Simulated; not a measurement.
# Li on Rh(111): change of the work function, part 3 of 4

Wanted: Δφ(θ) for Li/Rh(111), starting from the fcc site.

Plane-wave DFT, PBE, built-in PAW.

So far, work function, upper face (eV): step 2 (the clean slab) 5.17; step 3 (37 atoms, coverage 0.111 ML, cell 3x3) 3.54.

## Step 4: The covered slab, k-mesh 6×6×1, coverage 0.25 ML

System of this step: Li/Rh(111). The cell holds 17 atoms: 16 Rh and 1 Li. Its edges and angles: a = 5.374 Å, b = 5.374 Å, c = 26.882 Å, α = 90.0°, β = 90.0°, γ = 60.0°. Vacuum lies along c.

Another coverage, to see how the dipoles act on each other as their distance changes.

input.yaml

```yaml
crystal:
  lattice:
    - [5.374011537, -1.0e-10, 0.0]
    - [2.6870057685, 4.6540305112, 0.0]
    - [0.0, 0.0, 26.8819036967]
  atoms:
    - { symbol: Rh, position: [0.0, 0.0, 0.3347977175] }
    - { symbol: Rh, position: [0.1666666667, 0.1666666667, 0.4164113951] }
    - { symbol: Rh, position: [0.3333333333, 0.3333333333, 0.4978846812] }
    - { symbol: Rh, position: [0.0, 0.0, 0.5793417999] }
    - { symbol: Rh, position: [0.0, 0.5, 0.3347977175] }
    - { symbol: Rh, position: [0.1666666667, 0.6666666667, 0.4164113951] }
    - { symbol: Rh, position: [0.3333333333, 0.8333333333, 0.4978846812] }
    - { symbol: Rh, position: [0.0, 0.5, 0.5793417999] }
    - { symbol: Rh, position: [0.5, 0.0, 0.3347977175] }
    - { symbol: Rh, position: [0.6666666667, 0.1666666667, 0.4164113951] }
    - { symbol: Rh, position: [0.8333333333, 0.3333333333, 0.4978846812] }
    - { symbol: Rh, position: [0.5, 0.0, 0.5793417999] }
    - { symbol: Rh, position: [0.5, 0.5, 0.3347977175] }
    - { symbol: Rh, position: [0.6666666667, 0.6666666667, 0.4164113951] }
    - { symbol: Rh, position: [0.8333333333, 0.8333333333, 0.4978846812] }
    - { symbol: Rh, position: [0.5, 0.5, 0.5793417999] }
    - { symbol: Li, position: [0.1666666667, 0.1666666667, 0.6652022825] }
kpoints:
  mp_grid: { grid: [6, 6, 1] }
hamiltonian:
  xc: pbe
scf:
  occupations: { method: fermi_dirac, width: 0.1 }
  convergence: { dr2_threshold: 1.0e-08 }
efield:
  axis: 3
  dipole_correction: true
  ramp_position: 0.97
  ramp_width: 0.06
relax:
  f_tol: 0.02
  max_steps: 60
  constraints: [{ sites: [0, 1, 4, 5, 8, 9, 12, 13] }]
output:
  dos: { projected: true, e_range: [-8, 4] }
  write_potential: true
  write_density: true
  volumetric_format: npy
  elf: true
```

On the command line:

```sh
$ dft run input.yaml --threads 4 --pin off --max-ram 16384MiB --backend cpu --events-out ev --progress --plain --runs-dir out
```

Numbers of over 12 decimals in the logs are rounded to 6 here.

Log:

```text
[...]
Crystal: 17 atoms, lattice volume = 672.338 Å³
Basis set: ecut = 420 eV, 13031 PW (Γ), exchange–correlation on 72×72×360 points (8 copies of the dense FFT grid, shifted against one another)
Bands: 165, of which v1, the nominal top of the filled ones, is band 138 counted from 1 (137 counted from 0)
Symmetry: 6 space group operations
[...]
k-points: 7 of 36 (time reversal used)
[...]
SCF iter   1: F=—  HF=-102645.792454 eV  |F-HF|=—  |Δ(HF+E_count)|=         —  Δρ=5.41e-3  dr2=1.80e0  ethr=1.77e-3  p=0.484 e·Å  D=1.30e-1 V/Å  ΔV_dip=-3.50 eV  dr2_dipole=5.23e-1  V_vac-E_F(+/−)=1.50/5.00 eV  ⟨swp⟩=7.9  Hψ=4789  notcnv=0  defer=16
[...]
SCF iter  10: F=-102645.774365 eV  HF=-102645.774365 eV  |F-HF|=1.17e-8  |Δ(HF+E_count)|=   1.04e-7  Δρ=4.34e-7  dr2=2.46e-9  ethr=3.64e-12  p=0.456 e·Å  D=1.23e-1 V/Å  ΔV_dip=-3.30 eV  dr2_dipole=4.90e-11  V_vac-E_F(+/−)=1.88/5.17 eV  ⟨swp⟩=15.1  Hψ=8504  notcnv=0
SCF 1 converged in 10 iterations: F = -102645.774365 eV  dr2 = 2.46e-9
[...]
relax step   1: F+E_penalty+E_count = -102645.77436483 eV  Δ(F+E_penalty+E_count) = +0.000e0 eV  max|allowed force component| = 7.454e-1 eV/Å  Δτ_max = 0.0000 Å  (10 SCF iters, accepted)
[...]
SCF iter  10: F=-102645.883855 eV  HF=-102645.883855 eV  |F-HF|=5.59e-8  |Δ(HF+E_count)|=   1.13e-7  Δρ=8.13e-7  dr2=4.69e-9  ethr=3.64e-12  p=0.403 e·Å  D=1.08e-1 V/Å  ΔV_dip=-2.92 eV  dr2_dipole=2.09e-11  V_vac-E_F(+/−)=2.26/5.18 eV  ⟨swp⟩=15.1  Hψ=8244  notcnv=0
SCF 2 converged in 10 iterations: F = -102645.883855 eV  dr2 = 4.69e-9
[...]
relax step   2: F+E_penalty+E_count = -102645.88385486 eV  Δ(F+E_penalty+E_count) = -1.095e-1 eV  max|allowed force component| = 1.471e-1 eV/Å  Δτ_max = 0.1986 Å  (10 SCF iters, accepted)
SCF iter   1: F=—  HF=-102645.889904 eV  |F-HF|=—  |Δ(HF+E_count)|=         —  Δρ=1.85e-3  dr2=1.57e-2  ethr=1.73e-3  p=0.403 e·Å  D=1.08e-1 V/Å  ΔV_dip=-2.92 eV  dr2_dipole=2.37e-3  V_vac-E_F(+/−)=2.26/5.18 eV  ⟨swp⟩=3.0  Hψ=1663  notcnv=0  defer=24
[...]
SCF iter   9: F=-102645.890700 eV  HF=-102645.890700 eV  |F-HF|=9.92e-9  |Δ(HF+E_count)|=   4.33e-8  Δρ=5.26e-7  dr2=4.40e-9  ethr=3.64e-12  p=0.391 e·Å  D=1.05e-1 V/Å  ΔV_dip=-2.83 eV  dr2_dipole=3.57e-10  V_vac-E_F(+/−)=2.35/5.18 eV  ⟨swp⟩=14.9  Hψ=8398  notcnv=0
SCF 3 converged in 9 iterations: F = -102645.890700 eV  dr2 = 4.40e-9
relax step   3: F+E_penalty+E_count = -102645.89070026 eV  Δ(F+E_penalty+E_count) = -6.845e-3 eV  max|allowed force component| = 4.516e-2 eV/Å  Δτ_max = 0.0599 Å  (9 SCF iters, accepted)
SCF iter   1: F=—  HF=-102645.890983 eV  |F-HF|=—  |Δ(HF+E_count)|=         —  Δρ=6.00e-4  dr2=2.60e-3  ethr=2.81e-6  p=0.391 e·Å  D=1.05e-1 V/Å  ΔV_dip=-2.83 eV  dr2_dipole=4.01e-4  V_vac-E_F(+/−)=2.35/5.18 eV  ⟨swp⟩=3.0  Hψ=2125  notcnv=0  defer=25
[...]
SCF iter   8: F=-102645.891406 eV  HF=-102645.891406 eV  |F-HF|=2.02e-8  |Δ(HF+E_count)|=   2.71e-8  Δρ=5.83e-7  dr2=3.52e-9  ethr=3.64e-12  p=0.392 e·Å  D=1.05e-1 V/Å  ΔV_dip=-2.84 eV  dr2_dipole=4.35e-11  V_vac-E_F(+/−)=2.34/5.18 eV  ⟨swp⟩=12.9  Hψ=8476  notcnv=0
SCF 4 converged in 8 iterations: F = -102645.891406 eV  dr2 = 3.52e-9
relax step   4: F+E_penalty+E_count = -102645.89140630 eV  Δ(F+E_penalty+E_count) = -7.060e-4 eV  max|allowed force component| = 1.347e-2 eV/Å  Δτ_max = 0.0098 Å  (8 SCF iters, accepted)
[...]
SCF converged after 8 iterations
Free energy (F): -102645.891406 eV
[...]
Internal energy: -102645.027950 eV  (E = F + TS)
E sigma→0 (E₀):  -102645.459678 eV
Entropy (-TS):   -0.863456 eV (-50.792 meV/atom)
Fermi energy:    4.934868 eV
Dipole field:    D = 0.105467 V/Å  (p = 0.391869 e·Å, saw-weighted, corrected)
Work function:   Φ+ = 2.3400 eV   Φ− = 5.1752 eV
[...]
--- Forces (eV/Å), atoms counted from 1 ---
  atom   1  Rh     0.00180991     0.00104495     0.05157061
  atom   2  Rh     0.00000000     0.00000000     0.02713382
  atom   3  Rh    -0.00228507    -0.00131928     0.00149483
  atom   4  Rh    -0.01166520    -0.00673491    -0.00376756
  atom   5  Rh    -0.00000000    -0.00208991     0.05157061
  atom   6  Rh     0.06900567    -0.03984044    -0.08716857
  atom   7  Rh     0.00000000     0.00263857     0.00149483
  atom   8  Rh     0.00000000     0.01346981    -0.00376756
  atom   9  Rh    -0.00180991     0.00104495     0.05157061
  atom  10  Rh     0.00000000     0.07968088    -0.08716857
  atom  11  Rh     0.00228507    -0.00131928     0.00149483
  atom  12  Rh     0.01166520    -0.00673491    -0.00376756
  atom  13  Rh     0.00000000     0.00000000     0.07745499
  atom  14  Rh    -0.06900567    -0.03984044    -0.08716857
  atom  15  Rh    -0.00000000    -0.00000000     0.00187565
  atom  16  Rh    -0.00000000    -0.00000000    -0.00150245
  atom  17  Li     0.00000000     0.00000000     0.00869358
  max |Σ_I F_I| component: 4.35e-5 eV/Å
--- Band table (eV; the first three rows and the last of 7) ---
  k-point 0: bands = [... 134 lower, 5.2972, 5.3920, 5.3920, 5.5453, 5.5453, 5.5472, 5.6596, 5.7008, ... 23 higher]
  k-point 1: bands = [... 134 lower, 5.1769, 5.2090, 5.2178, 5.2875, 5.3256, 5.3290, 5.4090, 5.5222, ... 23 higher]
  k-point 2: bands = [... 134 lower, 4.5196, 4.6661, 4.8358, 4.8804, 4.9127, 4.9975, 5.0322, 5.0593, ... 23 higher]
  k-point 6: bands = [... 134 lower, 4.6632, 4.6783, 4.7140, 4.7319, 4.7439, 5.0449, 5.0569, 5.0968, ... 23 higher]
--- Relaxed structure (4 steps of the walk, 4 accepted, 0 SCFs on fresh bases) ---
  F+E_penalty+E_count = -102645.89140630 eV   max|allowed force component| = 1.347e-2 eV/Å
  atoms:
    - { symbol: Rh, position: [-1.795949010449182e-17, -1.795949010449182e-17, 0.334798] }
    - { symbol: Rh, position: [0.166667, 0.166667, 0.4164113951] }
    - { symbol: Rh, position: [0.333512, 0.333512, 0.498586] }
    - { symbol: Rh, position: [-0.00198542, -0.00198542, 0.579599] }
    - { symbol: Rh, position: [0.0, 0.5, 0.334798] }
    - { symbol: Rh, position: [0.166667, 0.666667, 0.4164113951] }
    - { symbol: Rh, position: [0.333512, 0.832977, 0.498586] }
    - { symbol: Rh, position: [-0.00198542, 0.503971, 0.579599] }
    - { symbol: Rh, position: [0.500000, -1.795949010570351e-17, 0.334798] }
    - { symbol: Rh, position: [0.666667, 0.166667, 0.4164113951] }
    - { symbol: Rh, position: [0.832977, 0.333512, 0.498586] }
    - { symbol: Rh, position: [0.503971, -0.00198542, 0.579599] }
    - { symbol: Rh, position: [0.500000, 0.500000, 0.334798] }
    - { symbol: Rh, position: [0.666667, 0.666667, 0.4164113951] }
    - { symbol: Rh, position: [0.833333, 0.833333, 0.496813] }
    - { symbol: Rh, position: [0.500000, 0.500000, 0.581618] }
    - { symbol: Li, position: [0.166667, 0.166667, 0.655911] }
```

The job ended after 1.7 min (4 threads of Arm Neoverse V1, shared host; peak memory 2.7 GiB).

Step by step:

```csv
step,energy less that of the first step (eV),largest force component (eV/Å)
1,0.0000,0.7454
2,-0.1095,0.1471
3,-0.1163,0.0452
4,-0.1170,0.0135
```

The run keeps the 6 symmetry operations that it works with, so distortions that break them were not tested.

The atoms that moved most (Å):

```csv
atom,dx,dy,dz,length
Li17,0.000,0.000,-0.250,0.250
Rh16,0.000,0.000,0.061,0.061
Rh15,0.000,0.000,-0.029,0.029
Rh8,0.000,0.018,0.007,0.020
Rh4,-0.016,-0.009,0.007,0.020
Rh12,0.016,-0.009,0.007,0.020
Rh3,0.001,0.001,0.019,0.019
Rh11,-0.001,0.001,0.019,0.019
```

Final coordinates:

```cif
data_structure
_symmetry_space_group_name_H-M 'P 1'
_symmetry_Int_Tables_number 1
_cell_length_a 5.3740
_cell_length_b 5.3740
_cell_length_c 26.8819
_cell_angle_alpha 90.000
_cell_angle_beta 90.000
_cell_angle_gamma 60.000
_cell_volume 672.34
loop_
_atom_site_label
_atom_site_type_symbol
_atom_site_fract_x
_atom_site_fract_y
_atom_site_fract_z
_atom_site_occupancy
Rh1 Rh 0.00000 0.00000 0.33480 1
Rh2 Rh 0.16667 0.16667 0.41641 1
Rh3 Rh 0.33351 0.33351 0.49859 1
Rh4 Rh 0.99801 0.99801 0.57960 1
Rh5 Rh 0.00000 0.50000 0.33480 1
Rh6 Rh 0.16667 0.66667 0.41641 1
Rh7 Rh 0.33351 0.83298 0.49859 1
Rh8 Rh 0.99801 0.50397 0.57960 1
Rh9 Rh 0.50000 0.00000 0.33480 1
Rh10 Rh 0.66667 0.16667 0.41641 1
Rh11 Rh 0.83298 0.33351 0.49859 1
Rh12 Rh 0.50397 0.99801 0.57960 1
Rh13 Rh 0.50000 0.50000 0.33480 1
Rh14 Rh 0.66667 0.66667 0.41641 1
Rh15 Rh 0.83333 0.83333 0.49681 1
Rh16 Rh 0.50000 0.50000 0.58162 1
Li17 Li 0.16667 0.16667 0.65591 1
```

This step gave:

```
energy at zero smearing        : -102645.4597 eV
work function, upper face      : 2.340 eV
work function, lower face      : 5.175 eV
dipole along the normal        : 0.3919 e·Å
step between the vacuum levels : -2.835 eV
```

The density of states has structure finer than the step of the table below, so its rows give means over 0.25 eV, whole bins alone (the curve runs from -8 to 1.98 eV). Peaks (eV: height): -4.270: 39.5, -2.770: 85.6, -2.680: 53.9, -2.620: 41.3, -2.350: 44.0, -1.680: 47.3, 0.090: 44.1.

Table of density of states by energy, zero at the Fermi level; means over each step:

```csv
energy (eV),density of states (states/eV a cell)
-7.75,0
-7.50,0.0575
-7.25,0.839
-7.00,0.874
-6.75,1.01
-6.50,1.07
-6.25,1.68
-6.00,3.99
-5.75,9.87
-5.50,20.6
-5.25,24.8
-5.00,28.5
-4.75,22.0
-4.50,23.1
-4.25,23.8
-4.00,17.0
-3.75,19.0
-3.50,17.9
-3.25,18.7
-3.00,26.9
-2.75,43.6
-2.50,30.4
-2.25,28.5
-2.00,25.7
-1.75,22.2
-1.50,26.1
-1.25,18.7
-1.00,23.8
-0.75,29.0
-0.50,28.3
-0.25,21.1
0.00,26.0
0.25,33.0
0.50,27.9
0.75,17.5
1.00,7.68
1.25,1.96
1.50,8.80
1.75,7.77
```

Projected DOS per atom over height of the atomic layer and energy from the Fermi level. Layers: Rh4 Rh4 Rh4 Rh4 Li from below.

Values in states/eV, 22 rows by 5 columns, each cell a mean:
```
0.36 0.28 0.29 0.41 0.61
0.23 0.20 0.22 0.22 0.52
0.85 0.77 0.79 0.82 0.24
1.77 2.09 2.08 1.60 0.19
1.74 1.33 1.26 1.70 0.07
2.07 1.42 1.43 2.07 0.15
1.87 1.18 1.25 1.70 0.12
1.73 1.31 1.42 1.63 0.16
1.82 0.97 0.99 1.80 0.17
2.29 1.53 1.56 2.31 0.10
2.12 2.10 2.06 2.30 0.05
1.16 1.45 1.43 1.30 0.03
1.11 1.32 1.33 1.19 0.02
1.33 1.14 1.15 1.36 0.01
1.36 1.42 1.41 1.39 0.01
1.13 2.27 2.23 1.15 0.02
0.50 1.88 1.83 0.51 0.02
0.13 0.50 0.47 0.14 0.01
0.03 0.12 0.12 0.04 0.00
0.02 0.10 0.09 0.02 0.00
0.01 0.06 0.05 0.01 0.00
0.00 0.00 0.00 0.00 0.00
```
Columns: height of the atomic layer (Å) from 9 to 17.6; rows upwards: energy from the Fermi level (eV) from -7.96 to 1.95.

Valence density in the ca plane at fractional y = 0.167, with atoms of Rh and Li within 0.2 Å of it. It is the smooth field of the valence electrons, not physical close to the nuclei.

Ten steps, logarithmic in the rise over the least value, from '0' (0 e/Å³) to '9' (13 e/Å³), each cell a mean:
```
56532223222355532345532100000000000000000000
55432233322345532345532100000000000000000000
34322356642234322234321100000000000000000000
22223589863222221222221000000000000000000000
22223699963222211122211000000000000000000000
23223588853222221223221000000000000000000000
44432356532234432234431100000000000000000000
55532223322345532345532100000000000000000000
55432233322345532345532100000000000000000000
34322356642234322233321111000000000000000000
22223589863222221222221256400000000000000000
22223699963222211122221278600000000000000000
23223588853222221222221146300000000000000000
44432356532234432234432110000000000000000000
```
Columns run along c (16.0 Å, from fractional 0.32 to 0.92 of the cell), rows up along a (5.4 Å). Atoms in or near the plane, at fractional coordinates: Rh at (0.42, 0.17), Rh at (0.42, 0.67), Li at (0.66, 0.17).

ELF in the ca plane at fractional y = 0.167, with atoms of Rh and Li within 0.2 Å of it. It is the smooth field of the valence electrons, not physical close to the nuclei.

Ten even steps from '0' (0.00 × 1e-1) to '9' (9.83 × 1e-1), each cell a mean:
```
34322222222234322234422321000000000000000000
34322222222234322234322232211000000000000000
22222245422222222222222222110000000000000000
22222477742222221222222221100000000000000000
22222477752222221222222221100000000000000000
22222367642222222222222221110000000000000000
33222234322223222223322222210000000000000000
34322222222234322234422232211000000000000000
34322222222234322233322321000000000000000000
22222245422222222222223101000000000000000000
22222467742222221222232048600000000000000000
22222477752222221122332179920000000000000000
22222467642222222222233037500000000000000000
33222234322223222222223200000000000000000000
```
Columns run along c (16.0 Å, from fractional 0.32 to 0.92 of the cell), rows up along a (5.4 Å). Atoms in or near the plane, at fractional coordinates: Rh at (0.42, 0.17), Rh at (0.42, 0.67), Li at (0.66, 0.17).

Electrostatic potential energy in the ca plane at fractional y = 0.167, with atoms of Rh and Li within 0.2 Å of it. With pseudopotentials it is smooth inside the atoms' cores, unlike the true potential.

Values in eV, 8 rows by 16 columns, each cell a mean:
```
-22   1   2   4 -13 -10  -6 -14   7   7   7   8   8   8   8   8
 -4   2 -28 -10  -2   0   2  -1   8   9   8   8   8   8   8   8
  5  -1 -49 -27   5   6   7   6   9   9   8   8   8   8   8   8
 -4   2 -30 -11   0   1   2  -1   8   9   8   8   8   8   8   8
-21   1   2   4 -12 -10  -6 -14   7   7   7   8   8   8   8   8
 -4   2 -28 -10  -1   0   3   0   3  -4   5   7   8   8   8   8
  5  -1 -49 -27   5   6   7   6  -5 -21   4   7   8   8   8   8
 -4   2 -30 -11   0   1   3   0   2  -4   5   7   8   8   8   8
```
Columns run along c (16.0 Å, from fractional 0.32 to 0.92 of the cell; values clipped at the 3rd and 97th percentile), rows up along a (5.4 Å). Atoms in or near the plane, at fractional coordinates: Rh at (0.42, 0.17), Rh at (0.42, 0.67), Li at (0.66, 0.17).

The relaxation took 4 steps and lowered the energy by 0.12 eV; the largest force on the free atoms ends at 0.013 eV/Å.

By hand: a sheet of dipoles makes a step −p/(ε₀A) in the electron's potential. With e/ε₀ = 180.95 V·Å, p = 0.3919 e·Å and A = 25.01 Å², that is −180.95 × (0.3919) / 25.01 = -2.835 eV, and the two vacuum levels of the run differ by -2.835 eV.

The covered face has 2.34 eV, -2.83 eV against the clean one; the bare back face has moved by +0.01 eV, a measure of how thin the slab is.

## Step 5: Adsorbate added, k-mesh 6×6×1, coverage 0.5 ML

System of this step: Li/Rh(111). The cell holds 18 atoms: 16 Rh and 2 Li. Cell: a = 5.374 Å, b = 5.374 Å, c = 26.882 Å, α = 90.0°, β = 90.0°, γ = 60.0°. Vacuum lies along c.

Another coverage, to see how the dipoles act on each other as their distance changes.

input.yaml, as its differences from that of step 4:

```diff
@@ -23,2 +23,3 @@
     - { symbol: Li, position: [0.1666666667, 0.1666666667, 0.6652022825] }
+    - { symbol: Li, position: [0.6666666667, 0.1666666667, 0.6652022825] }
 kpoints:
```

Log:

```text
[...]
Crystal: 18 atoms, lattice volume = 672.338 Å³
Basis set: ecut = 420 eV, 13031 PW (Γ), exchange–correlation on 72×72×360 points (8 copies of the dense FFT grid, shifted against one another)
Bands: 167, of which v1, the nominal top of the filled ones, is band 139 counted from 1 (138 counted from 0)
Symmetry: 4 space group operations
[...]
- { symbol: Rh, position: [0.5, 0.5, 0.334798] }
    - { symbol: Rh, position: [0.66666666665, 0.666667, 0.4164113951] }
    - { symbol: Rh, position: [0.833907, 0.832186, 0.497313] }
    - { symbol: Rh, position: [0.499125, 0.501750, 0.582693] }
    - { symbol: Li, position: [0.201592, 0.096816, 0.655007] }
    - { symbol: Li, position: [0.701592, 0.096816, 0.655007] }
[key lines of the parts left out:]
SCF converged after 8 iterations
Free energy (F): -102851.061208 eV
Fermi energy:    5.081929 eV
Dipole field:    D = 0.105330 V/Å  (p = 0.391360 e·Å, saw-weighted, corrected)
Work function:   Φ+ = 2.3396 eV   Φ− = 5.1711 eV
```

It took 5.3 min on 4 threads; peak memory 3.1 GiB; 20 min of CPU time.

Relaxation path:

```csv
step,energy less that of the first step (eV),largest force component (eV/Å)
1,0.0000,0.6862
2,-0.2316,0.1331
3,-0.2575,0.0836
4,-0.2694,0.0243
5,-0.2705,0.0421
6,-0.2711,0.0118
```

The run keeps the 4 symmetry operations that it works with, so distortions that break them were not tested.

The atoms that moved most (Å):

```csv
atom,dx,dy,dz,length
Li18,0.000,-0.325,-0.274,0.425
Li17,0.000,-0.325,-0.274,0.425
Rh8,0.000,0.008,0.090,0.090
Rh16,0.000,0.008,0.090,0.090
Rh11,0.000,0.006,0.043,0.043
Rh3,0.000,0.006,0.043,0.043
Rh4,0.000,-0.019,-0.015,0.024
Rh12,0.000,-0.019,-0.015,0.024
```

Final coordinates:

```
Rh Li
1.0
     5.37401    0.00000    0.00000
     2.68701    4.65403    0.00000
     0.00000    0.00000   26.88190
Rh Li
16 2
Direct
  0.00000 0.00000 0.33480
  0.16667 0.16667 0.41641
  0.33268 0.33464 0.49947
  0.00201 0.99598 0.57880
  0.00000 0.50000 0.33480
  0.16667 0.66667 0.41641
  0.33391 0.83219 0.49731
  0.99912 0.50175 0.58269
  0.50000 0.00000 0.33480
  0.66667 0.16667 0.41641
  0.83268 0.33464 0.49947
  0.50201 0.99598 0.57880
  0.50000 0.50000 0.33480
  0.66667 0.66667 0.41641
  0.83391 0.83219 0.49731
  0.49912 0.50175 0.58269
  0.20159 0.09682 0.65501
  0.70159 0.09682 0.65501
```

[end of part 3 of 4]

[Logs are printed without paths, hosts, clocks, repeated set-up lines and the standing remarks that a program may print on its own settings, such as how far it seeks lower states.]

[Hosts, paths, dates, database ids (printed as entryN), source tags and the programs' standing remarks are cut or masked in the printed files.]

[Maps of the electrostatic potential energy from the program leave out the sawtooth potential of an applied field or a dipole correction, so their vacuum need not be flat; planar profiles and work functions include it.]

[The density of states shown here was stored with 400 of the rows of the run's finer table, so its peaks can read low, often by over a quarter, or be missed, and its means over a window can be off by a tenth or more.]
